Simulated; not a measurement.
# MgSe (001) on Ir(100): work function and capacitance

Aim: how a film of MgSe (001) changes the work function of Ir(100), and how thick it looks to a field.

Calculated with an electronic-structure code; plane-wave DFT, PBE, built-in PAW.

### Step 1. Set-up

The cell holds 8 atoms: 8 Ir. Cell: a = 3.861 Å, b = 3.861 Å, c = 23.735 Å, α = 90.0°, β = 90.0°, γ = 90.0°. Vacuum lies along c.

### Step 2. The bare metal

The metal alone, strained to the film's lattice, gives the work function from which the change is counted. The dipole correction removes the false field that a one-sided slab makes across the periodic vacuum, so each face gets a flat vacuum level of its own.

input.yaml reads:

```yaml
crystal:
  lattice:
    - [3.86080303, 0.0, 0.0]
    - [0.0, 3.86080303, 0.0]
    - [0.0, 0.0, 23.7351574672]
  atoms:
    - { symbol: Ir, position: [0.0, 0.5, 0.3791843392] }
    - { symbol: Ir, position: [0.5, 0.0, 0.3791843392] }
    - { symbol: Ir, position: [0.0, 0.0, 0.4597281131] }
    - { symbol: Ir, position: [0.5, 0.5, 0.4597281131] }
    - { symbol: Ir, position: [0.0, 0.5, 0.5402718869] }
    - { symbol: Ir, position: [0.5, 0.0, 0.5402718869] }
    - { symbol: Ir, position: [0.0, 0.0, 0.6208156608] }
    - { symbol: Ir, position: [0.5, 0.5, 0.6208156608] }
kpoints:
  mp_grid: { grid: [10, 10, 1] }
hamiltonian:
  xc: pbe
scf:
  occupations: { method: fermi_dirac, width: 0.1 }
  convergence: { dr2_threshold: 1.0e-09 }
efield:
  axis: 3
  dipole_correction: true
  ramp_position: 0.97
  ramp_width: 0.06
relax:
  f_tol: 0.01
  max_steps: 90
  constraints: [{ sites: [0, 1, 2, 3] }]
output:
  write_potential: true
  write_density: true
  volumetric_format: npy
```

Command:

```console
$ dft run input.yaml --threads 4 --pin off --max-ram 12288MiB --backend cpu --events-out ev --progress --plain --runs-dir out
```

Numbers of over 12 decimals in the logs are rounded to 6 here.

Output:

```text
Engine: dft, aarch64-unknown-linux-gnu
Pseudopotentials: kind: paw
Pseudopotential: Ir, paw, valence charge 17, recommended cutoff 420 eV (normal), Ir.paw
Functional definition: PBE
  parameter kappa = 0.804
  parameter beta = 0.066725
  exchange = pbe_x(kappa = kappa, mu = beta*pi^2/3)
  correlation = pbe_c(beta = beta)
Crystal: 8 atoms, lattice volume = 353.792 Å³
Basis set: ecut = 420 eV, 6967 PW (Γ), exchange–correlation on 54×54×320 points (8 copies of the dense FFT grid, shifted against one another)
Bands: 82, of which v1, the nominal top of the filled ones, is band 68 counted from 1 (67 counted from 0)
Symmetry: 16 space group operations
k-points: 21 of 100
Non-local potential: Ir, projectors of the file, l = 0: 3, l = 1: 2, l = 2: 2, l = 3: 1
PAW form: soft (Blöchl's): semilocal exchange-correlation on the pseudo side does not see the compensation charge
PAW one-centre angular grid: Ir, 590 points (default); XC on 64 Gauss nodes
Initial density: superposition of atomic densities (neutral atoms: chi_scale 0, normalization atom), corrected by the library's trained network
Initial wavefunctions: pseudopotential atomic-orbital guess
Functional: x = pbe(κ = 0.804, μ = 0.219515), c = pbe(β = 0.066725)
SCF iter   1: F=—  HF=-95477.129299 eV  |F-HF|=—  |Δ(HF+E_count)|=         —  Δρ=6.95e-3  dr2=1.28e0  ethr=1.77e-3  p=0.000 e·Å  D=4.91e-14 V/Å  ΔV_dip=-0.00 eV  dr2_dipole=8.88e-7  V_vac-E_F(+/−)=5.13/5.13 eV  ⟨swp⟩=7.9  Hψ=7334  notcnv=0  defer=4
efield: sawtooth ramp at fractional position 0.9700 (set: `efield.ramp_position`, or a place that a band, a saddle search or an elastic batch's reference lends), width 0.0600; the density the first Hamiltonian is built on has a dipole p = 0.000 e·Å; the dipole correction subtracts the counter field D = 4.91e-14 V/Å, which shifts the + side's vacuum level by -0.00 eV against the − side's; the planar-averaged density in the ramp window peaks in size at 2.2e-6 e/Å³
preconditioner: auto → LDOS  [metal: Δε(μ)=0.027 eV  Ē_g=5.850 eV  σ=0.100 eV  W_gap=0.07  n_scr=80 (ndim 8)  ℏωp=16.8 eV  f_vac=0.604  D(μ)=11.58/eV (n_scr^D=90)  β→1.0]
SCF iter   2: F=—  HF=-95477.097268 eV  |F-HF|=—  |Δ(HF+E_count)|=   3.20e-2  Δρ=3.66e-3  dr2=8.14e-2  ethr=9.38e-4  p=-0.000 e·Å  D=-2.85e-5 V/Å  ΔV_dip=0.00 eV  dr2_dipole=1.07e-6  V_vac-E_F(+/−)=5.47/5.47 eV  ⟨swp⟩=2.9  Hψ=2385  notcnv=0  defer=16
SCF iter   3: F=—  HF=-95477.091134 eV  |F-HF|=—  |Δ(HF+E_count)|=   6.13e-3  Δρ=1.76e-3  dr2=3.44e-2  ethr=5.98e-5  p=-0.000 e·Å  D=-1.23e-5 V/Å  ΔV_dip=0.00 eV  dr2_dipole=1.13e-8  V_vac-E_F(+/−)=5.44/5.44 eV  ⟨swp⟩=3.3  Hψ=3536  notcnv=0  defer=16
SCF iter   4: F=—  HF=-95477.084842 eV  |F-HF|=—  |Δ(HF+E_count)|=   6.29e-3  Δρ=3.13e-4  dr2=5.73e-4  ethr=2.53e-5  p=-0.000 e·Å  D=-7.83e-6 V/Å  ΔV_dip=0.00 eV  dr2_dipole=2.05e-8  V_vac-E_F(+/−)=5.50/5.50 eV  ⟨swp⟩=2.0  Hψ=2546  notcnv=0  defer=16
SCF iter   5: F=—  HF=-95477.084840 eV  |F-HF|=—  |Δ(HF+E_count)|=   1.72e-6  Δρ=1.40e-4  dr2=2.40e-4  ethr=4.21e-7  p=-0.000 e·Å  D=-6.03e-6 V/Å  ΔV_dip=0.00 eV  dr2_dipole=2.95e-9  V_vac-E_F(+/−)=5.52/5.52 eV  ⟨swp⟩=3.0  Hψ=3381  notcnv=0  defer=16
SCF iter   6: F=—  HF=-95477.084829 eV  |F-HF|=—  |Δ(HF+E_count)|=   1.12e-5  Δρ=9.43e-5  dr2=6.38e-5  ethr=1.76e-7  p=-0.000 e·Å  D=-1.68e-6 V/Å  ΔV_dip=0.00 eV  dr2_dipole=5.59e-10  V_vac-E_F(+/−)=5.53/5.53 eV  ⟨swp⟩=2.0  Hψ=2448  notcnv=0  defer=16
SCF iter   7: F=—  HF=-95477.084874 eV  |F-HF|=—  |Δ(HF+E_count)|=   4.55e-5  Δρ=2.18e-5  dr2=4.44e-6  ethr=4.69e-8  p=-0.000 e·Å  D=-7.04e-7 V/Å  ΔV_dip=0.00 eV  dr2_dipole=3.61e-11  V_vac-E_F(+/−)=5.54/5.54 eV  ⟨swp⟩=2.0  Hψ=2435  notcnv=0  defer=16
SCF iter   8: F=—  HF=-95477.083983 eV  |F-HF|=—  |Δ(HF+E_count)|=   8.91e-4  Δρ=3.95e-6  dr2=1.04e-7  ethr=3.26e-9  p=-0.000 e·Å  D=-2.83e-7 V/Å  ΔV_dip=0.00 eV  dr2_dipole=3.25e-13  V_vac-E_F(+/−)=5.54/5.54 eV  ⟨swp⟩=2.5  Hψ=3140  notcnv=0  defer=14
SCF iter   9: F=—  HF=-95477.083983 eV  |F-HF|=—  |Δ(HF+E_count)|=   9.91e-8  Δρ=1.65e-6  dr2=1.54e-8  ethr=7.63e-11  p=-0.000 e·Å  D=-1.67e-7 V/Å  ΔV_dip=0.00 eV  dr2_dipole=5.94e-13  V_vac-E_F(+/−)=5.54/5.54 eV  ⟨swp⟩=2.7  Hψ=3223  notcnv=0  defer=14
SCF iter  10: F=—  HF=-95477.083983 eV  |F-HF|=—  |Δ(HF+E_count)|=   1.31e-8  Δρ=4.84e-7  dr2=1.42e-9  ethr=1.13e-11  p=-0.000 e·Å  D=-7.37e-8 V/Å  ΔV_dip=0.00 eV  dr2_dipole=2.98e-14  V_vac-E_F(+/−)=5.54/5.54 eV  ⟨swp⟩=2.9  Hψ=3338  notcnv=0  defer=14
SCF iter  11: F=-95477.083983 eV  HF=-95477.083983 eV  |F-HF|=8.15e-10  |Δ(HF+E_count)|=   2.21e-9  Δρ=1.17e-7  dr2=7.06e-11  ethr=1.00e-12  p=-0.000 e·Å  D=-3.32e-8 V/Å  ΔV_dip=0.00 eV  dr2_dipole=8.53e-15  V_vac-E_F(+/−)=5.54/5.54 eV  ⟨swp⟩=8.8  Hψ=10198  notcnv=0
SCF 1 converged in 11 iterations: F = -95477.083983 eV  dr2 = 7.06e-11
  greatest PAW one-centre occupation: 1.000 electrons in one spin orbital (limit 2), on the Ir atom at site 5 (counted from 0), in its partial waves of l = 0
relax step   1: F+E_penalty+E_count = -95477.08398306 eV  Δ(F+E_penalty+E_count) = +0.000e0 eV  max|allowed force component| = 8.853e-1 eV/Å  Δτ_max = 0.0000 Å  (11 SCF iters, accepted)
Initial density: handed on by an earlier stage of this run
Initial wavefunctions: those handed on with the density
iter 1 solved again at ethr=3.93e-4 eV; its pass at ethr=3.10e-3 eV (dr2=5.34e-1 eV) is discarded
SCF iter   1: F=—  HF=-95477.122938 eV  |F-HF|=—  |Δ(HF+E_count)|=         —  Δρ=5.59e-3  dr2=5.00e-1  ethr=3.93e-4  p=-0.000 e·Å  D=-1.77e-8 V/Å  ΔV_dip=0.00 eV  dr2_dipole=1.51e-1  V_vac-E_F(+/−)=5.50/5.50 eV  ⟨swp⟩=2.0  Hψ=6112  notcnv=0  defer=15
efield: sawtooth ramp at fractional position 0.9700 (set: `efield.ramp_position`, or a place that a band, a saddle search or an elastic batch's reference lends), width 0.0600; the density the first Hamiltonian is built on has a dipole p = -0.000 e·Å; the dipole correction subtracts the counter field D = -1.77e-8 V/Å, which shifts the + side's vacuum level by +0.00 eV against the − side's; the planar-averaged density in the ramp window peaks in size at 4.6e-6 e/Å³
preconditioner: auto → LDOS  [metal: Δε(μ)=0.010 eV  Ē_g=5.994 eV  σ=0.100 eV  W_gap=0.02  n_scr=80 (ndim 8)  ℏωp=16.8 eV  f_vac=0.606  D(μ)=11.60/eV (n_scr^D=98)  β→1.0]
SCF iter   2: F=—  HF=-95477.121353 eV  |F-HF|=—  |Δ(HF+E_count)|=   1.58e-3  Δρ=3.03e-3  dr2=7.09e-2  ethr=3.68e-4  p=0.005 e·Å  D=2.71e-3 V/Å  ΔV_dip=-0.06 eV  dr2_dipole=1.99e-4  V_vac-E_F(+/−)=5.52/5.58 eV  ⟨swp⟩=2.5  Hψ=2752  notcnv=0  defer=15
[...]
SCF iter   8: F=—  HF=-95477.139420 eV  |F-HF|=—  |Δ(HF+E_count)|=   4.36e-8  Δρ=1.35e-6  dr2=9.62e-9  ethr=1.24e-10  p=0.001 e·Å  D=5.76e-4 V/Å  ΔV_dip=-0.01 eV  dr2_dipole=2.57e-11  V_vac-E_F(+/−)=5.56/5.57 eV  ⟨swp⟩=2.6  Hψ=2875  notcnv=0  defer=14
SCF iter   9: F=—  HF=-95477.139420 eV  |F-HF|=—  |Δ(HF+E_count)|=   4.07e-8  Δρ=4.68e-7  dr2=1.69e-9  ethr=1.00e-12  p=0.001 e·Å  D=5.80e-4 V/Å  ΔV_dip=-0.01 eV  dr2_dipole=1.32e-10  V_vac-E_F(+/−)=5.56/5.57 eV  ⟨swp⟩=10.1  Hψ=12037  notcnv=0
SCF iter  10: F=-95477.139420 eV  HF=-95477.139420 eV  |F-HF|=3.10e-9  |Δ(HF+E_count)|=   1.39e-8  Δρ=1.84e-7  dr2=2.62e-10  ethr=1.00e-12  p=0.001 e·Å  D=5.82e-4 V/Å  ΔV_dip=-0.01 eV  dr2_dipole=7.28e-11  V_vac-E_F(+/−)=5.56/5.57 eV  ⟨swp⟩=9.0  Hψ=10191  notcnv=0
SCF 3 converged in 10 iterations: F = -95477.139420 eV  dr2 = 2.62e-10
relax step   3: F+E_penalty+E_count = -95477.13942002 eV  Δ(F+E_penalty+E_count) = -3.858e-2 eV  max|allowed force component| = 4.545e-2 eV/Å  Δτ_max = 0.0375 Å  (10 SCF iters, accepted)
[...]
relax step   4: F+E_penalty+E_count = -95477.13864752 eV  Δ(F+E_penalty+E_count) = +7.725e-4 eV  max|allowed force component| = 5.107e-2 eV/Å  Δτ_max = 0.0160 Å  (8 SCF iters, rejected (line search))
SCF iter   1: F=—  HF=-95477.140825 eV  |F-HF|=—  |Δ(HF+E_count)|=         —  Δρ=6.90e-4  dr2=7.88e-3  ethr=5.20e-5  p=0.001 e·Å  D=6.21e-4 V/Å  ΔV_dip=-0.01 eV  dr2_dipole=2.56e-3  V_vac-E_F(+/−)=5.55/5.56 eV  ⟨swp⟩=2.1  Hψ=3192  notcnv=0  defer=15
efield: sawtooth ramp at fractional position 0.9700 (set: `efield.ramp_position`, or a place that a band, a saddle search or an elastic batch's reference lends), width 0.0600; the density the first Hamiltonian is built on has a dipole p = 0.001 e·Å; the dipole correction subtracts the counter field D = 6.21e-4 V/Å, which shifts the + side's vacuum level by -0.01 eV against the − side's; the planar-averaged density in the ramp window peaks in size at 4.3e-6 e/Å³
preconditioner: auto → LDOS  [metal: Δε(μ)=0.015 eV  Ē_g=5.949 eV  σ=0.100 eV  W_gap=0.04  n_scr=80 (ndim 8)  ℏωp=16.8 eV  f_vac=0.605  D(μ)=11.73/eV (n_scr^D=98)  β→1.0]
SCF iter   2: F=—  HF=-95477.140548 eV  |F-HF|=—  |Δ(HF+E_count)|=   2.76e-4  Δρ=1.89e-4  dr2=8.45e-4  ethr=5.79e-6  p=0.001 e·Å  D=5.28e-4 V/Å  ΔV_dip=-0.01 eV  dr2_dipole=2.48e-4  V_vac-E_F(+/−)=5.55/5.57 eV  ⟨swp⟩=2.0  Hψ=2745  notcnv=0  defer=15
SCF iter   3: F=—  HF=-95477.140547 eV  |F-HF|=—  |Δ(HF+E_count)|=   1.64e-6  Δρ=1.45e-4  dr2=1.58e-4  ethr=6.21e-7  p=0.001 e·Å  D=5.70e-4 V/Å  ΔV_dip=-0.01 eV  dr2_dipole=2.06e-7  V_vac-E_F(+/−)=5.55/5.57 eV  ⟨swp⟩=2.1  Hψ=2705  notcnv=0  defer=15
SCF iter   4: F=—  HF=-95477.140519 eV  |F-HF|=—  |Δ(HF+E_count)|=   2.74e-5  Δρ=3.11e-5  dr2=8.70e-6  ethr=1.16e-7  p=0.001 e·Å  D=5.31e-4 V/Å  ΔV_dip=-0.01 eV  dr2_dipole=3.02e-7  V_vac-E_F(+/−)=5.55/5.57 eV  ⟨swp⟩=2.9  Hψ=3268  notcnv=0  defer=15
SCF iter   5: F=—  HF=-95477.139666 eV  |F-HF|=—  |Δ(HF+E_count)|=   8.54e-4  Δρ=9.79e-6  dr2=5.28e-7  ethr=6.40e-9  p=0.001 e·Å  D=5.70e-4 V/Å  ΔV_dip=-0.01 eV  dr2_dipole=7.52e-8  V_vac-E_F(+/−)=5.55/5.57 eV  ⟨swp⟩=2.0  Hψ=2734  notcnv=0  defer=14
SCF iter   6: F=—  HF=-95477.139666 eV  |F-HF|=—  |Δ(HF+E_count)|=   5.63e-7  Δρ=3.16e-6  dr2=8.83e-8  ethr=3.88e-10  p=0.001 e·Å  D=5.76e-4 V/Å  ΔV_dip=-0.01 eV  dr2_dipole=7.63e-9  V_vac-E_F(+/−)=5.55/5.57 eV  ⟨swp⟩=2.0  Hψ=2585  notcnv=0  defer=14
SCF iter   7: F=—  HF=-95477.139666 eV  |F-HF|=—  |Δ(HF+E_count)|=   1.24e-7  Δρ=1.06e-6  dr2=5.66e-9  ethr=6.49e-11  p=0.001 e·Å  D=5.84e-4 V/Å  ΔV_dip=-0.01 eV  dr2_dipole=4.34e-11  V_vac-E_F(+/−)=5.55/5.57 eV  ⟨swp⟩=2.7  Hψ=2959  notcnv=0  defer=14
SCF iter   8: F=-95477.139666 eV  HF=-95477.139666 eV  |F-HF|=7.70e-9  |Δ(HF+E_count)|=   3.59e-9  Δρ=3.79e-7  dr2=6.64e-10  ethr=1.00e-12  p=0.001 e·Å  D=5.85e-4 V/Å  ΔV_dip=-0.01 eV  dr2_dipole=4.73e-11  V_vac-E_F(+/−)=5.55/5.57 eV  ⟨swp⟩=10.0  Hψ=11855  notcnv=0
SCF 5 converged in 8 iterations: F = -95477.139666 eV  dr2 = 6.64e-10
relax step   5: F+E_penalty+E_count = -95477.13966629 eV  Δ(F+E_penalty+E_count) = -2.463e-4 eV  max|allowed force component| = 4.541e-4 eV/Å  Δτ_max = 0.0052 Å  (8 SCF iters, accepted)
NSCF: frozen V_eff on 21 k-points
the band table was solved once a step of the walk had ended and its energy, with any forces and stress, was formed, with the checks that follow a solve (8572 applications of the Hamiltonian). They found nothing against the state; the energy, forces and stress were not computed again (output.eigenvalues in the input reference)
WARN: The output density's exchange-correlation potential varies sharply where the density is thin. Do not read a vacuum level from v_tot or v_xc, or from such a field of the output density. On a cell that repeats whose density bears no net charge and no dipole along the vacuum's axis use v_es (v_loc + v_h of the components); under efield.dipole_correction with no amplitude use v_es + v_field, which holds any externa [...]
SCF converged after 8 iterations
Free energy (F): -95477.139666 eV
Harris-Foulkes:  -95477.139666 eV  (|F-HF|=7.70e-9)
Internal energy: -95476.758066 eV  (E = F + TS)
E sigma→0 (E₀):  -95476.948866 eV
Entropy (-TS):   -0.381601 eV (-47.700 meV/atom)
Fermi energy:    4.433313 eV
Dipole field:    D = 0.000592 V/Å  (p = 0.001158 e·Å, saw-weighted, corrected)
Work function:   Φ+ = 5.5528 eV   Φ− = 5.5669 eV
Levels:          The Fermi level and band energies are counted from a zero that moves with the ramp; work functions are not
--- Per-component energies (eV) ---
  E_band       = -3493.599428
  E_kinetic    = 4969.217943
  E_local      = -216191.900925  (includes V_loc(G=0)·N_el)
  E_nonlocal   = 585.087619
  E_hartree    = 105693.357340
  E_xc         = -2133.823986
  E_vxc        = -2387.069389  (∫ρ·V_xc dr)
  E_paw        = -73787.543658  (= ΣΔE_a)
  E_vpaw       = -1855.650761  (= ΣTr[D̂ρ^β])
  E_aug_tail   = 0.000450  (compensation charges beyond the density's cutoff)
  E_efield     = 0.000000  (sawtooth field / dipole correction)
  E_vefield    = -0.000600  (∫n·V_field dr)
  E_ewald      = 85388.847151
  E_smearing   = -0.381601  (= −TS)
  E_closure    = 0.000000  (closes the sum)
  Σ components = -95477.139666   (vs F -95477.139666, Δ=0.00e0)
--- Forces (eV/Å), atoms counted from 1 ---
  atom   1  Ir     0.00000000     0.00000000     0.67752480
  atom   2  Ir     0.00000000    -0.00000000     0.67752480
  atom   3  Ir    -0.00000000     0.00000000    -0.67661374
  atom   4  Ir    -0.00000000     0.00000000    -0.67661374
  atom   5  Ir    -0.00000000    -0.00000000    -0.00045405
  atom   6  Ir    -0.00000000    -0.00000000    -0.00045405
  atom   7  Ir    -0.00000000    -0.00000000    -0.00045356
  atom   8  Ir    -0.00000000    -0.00000000    -0.00045356
  max |Σ_I F_I| component: 6.89e-6 eV/Å
--- Band table (eV; the first three rows and the last of 21) ---
  k-point 0: bands = [... 64 lower, 4.5734, 4.6251, 4.9596, 4.9658, 5.2086, 5.4691, 5.6025, 5.6025, ... 10 higher]
  k-point 1: bands = [... 64 lower, 4.4882, 4.6738, 4.8396, 4.9290, 5.2214, 5.2541, 5.3273, 5.5361, ... 10 higher]
  k-point 2: bands = [... 64 lower, 4.2123, 4.2677, 4.3301, 4.4824, 4.8049, 4.8773, 5.0316, 5.1726, ... 10 higher]
  k-point 20: bands = [... 64 lower, 4.2488, 4.2488, 4.3138, 4.3138, 5.2246, 5.2246, 5.2473, 5.2473, ... 10 higher]
--- Relaxed structure (5 steps of the walk, 4 accepted, 0 SCFs on fresh bases) ---
  F+E_penalty+E_count = -95477.13966629 eV   max|allowed force component| = 4.541e-4 eV/Å
  atoms:
    - { symbol: Ir, position: [0.0, 0.5, 0.379184] }
    - { symbol: Ir, position: [0.5, 0.0, 0.379184] }
    - { symbol: Ir, position: [0.0, 0.0, 0.459728] }
    - { symbol: Ir, position: [0.5, 0.5, 0.459728] }
    - { symbol: Ir, position: [2.478780011488999e-18, 0.5, 0.542347] }
    - { symbol: Ir, position: [0.5, 0, 0.542347] }
    - { symbol: Ir, position: [-9.772688456888036e-19, 0, 0.619997] }
    - { symbol: Ir, position: [0.5, 0.5, 0.619997] }
```

The job ended after 76 s (4 threads of Arm Neoverse V1, shared host; peak memory 1.1 GiB; 4.9 min of CPU time).

The steps of the relaxation:

```
step  energy less that of the first step (eV)  largest force component (eV/Å)
   1                                   0.0000                          0.8853
   2                                  -0.0169                          0.7305
   3                                  -0.0554                          0.0455
   4                                  -0.0547                          0.0511
   5                                  -0.0557                          0.0005
```

Relaxation step 4 was tried and not accepted.

Forces are held to the 16 operations that the run works with; a distortion that breaks them can't arise in this run.

The atoms that moved most (Å):

```
atom     dx     dy      dz  length
 Ir6  0.000  0.000   0.049   0.049
 Ir5  0.000  0.000   0.049   0.049
 Ir8  0.000  0.000  -0.019   0.019
 Ir7  0.000  0.000  -0.019   0.019
```

This step gave:

```yaml
energy_at_zero_smearing: -95476.9489 eV
work_function_upper_face: 5.553 eV
dipole_along_the_normal: 0.001158 e·Å
```

Running mean over 1.912 and then 2.73 Å of the planar mean; the ramp of the sawtooth is left out. Electron's electrostatic potential energy less the Fermi level against z:

```
z (Å)  electron's electrostatic potential energy less the Fermi level (eV)
  3.0                                                                 5.57
  3.5                                                                 5.57
  4.0                                                                 5.57
  4.5                                                                 5.56
  5.0                                                                 5.55
  5.5                                                                 5.49
  6.0                                                                 5.27
  6.5                                                                 4.45
  7.0                                                                 2.54
  7.5                                                               -0.338
  8.0                                                                -3.59
  8.5                                                                -6.85
  9.0                                                                -9.79
  9.5                                                                -11.9
 10.0                                                                -12.8
 10.5                                                                -13.0
 11.0                                                                -13.0
 11.5                                                                -13.1
 12.0                                                                -13.1
 12.5                                                                -13.3
 13.0                                                                -13.4
 13.5                                                                -13.4
 14.0                                                                -12.9
 14.5                                                                -11.3
 15.0                                                                -8.51
 15.5                                                                -5.17
 16.0                                                                -1.78
 16.5                                                                 1.35
 17.0                                                                 3.74
 17.5                                                                 5.01
 18.0                                                                 5.41
 18.5                                                                 5.52
 19.0                                                                 5.54
 19.5                                                                 5.55
 20.0                                                                 5.55
 20.5                                                                 5.55
```

The relaxation took 5 steps and lowered the energy by 0.056 eV; the largest force on the free atoms ends at 4.5e-4 eV/Å.

The work function of the upper face is 5.55 eV.

[end of part 1 of 5]

[Logs are printed without paths, hosts, clocks, repeated set-up lines and the standing remarks that a program may print on its own settings, such as how far it seeks lower states.]

[Hosts, paths, dates, database ids (printed as entryN), source tags and the programs' standing remarks are cut or masked in the printed files.]

[Maps of the electrostatic potential energy from the program leave out the sawtooth potential of an applied field or a dipole correction, so their vacuum need not be flat; planar profiles and work functions include it.]
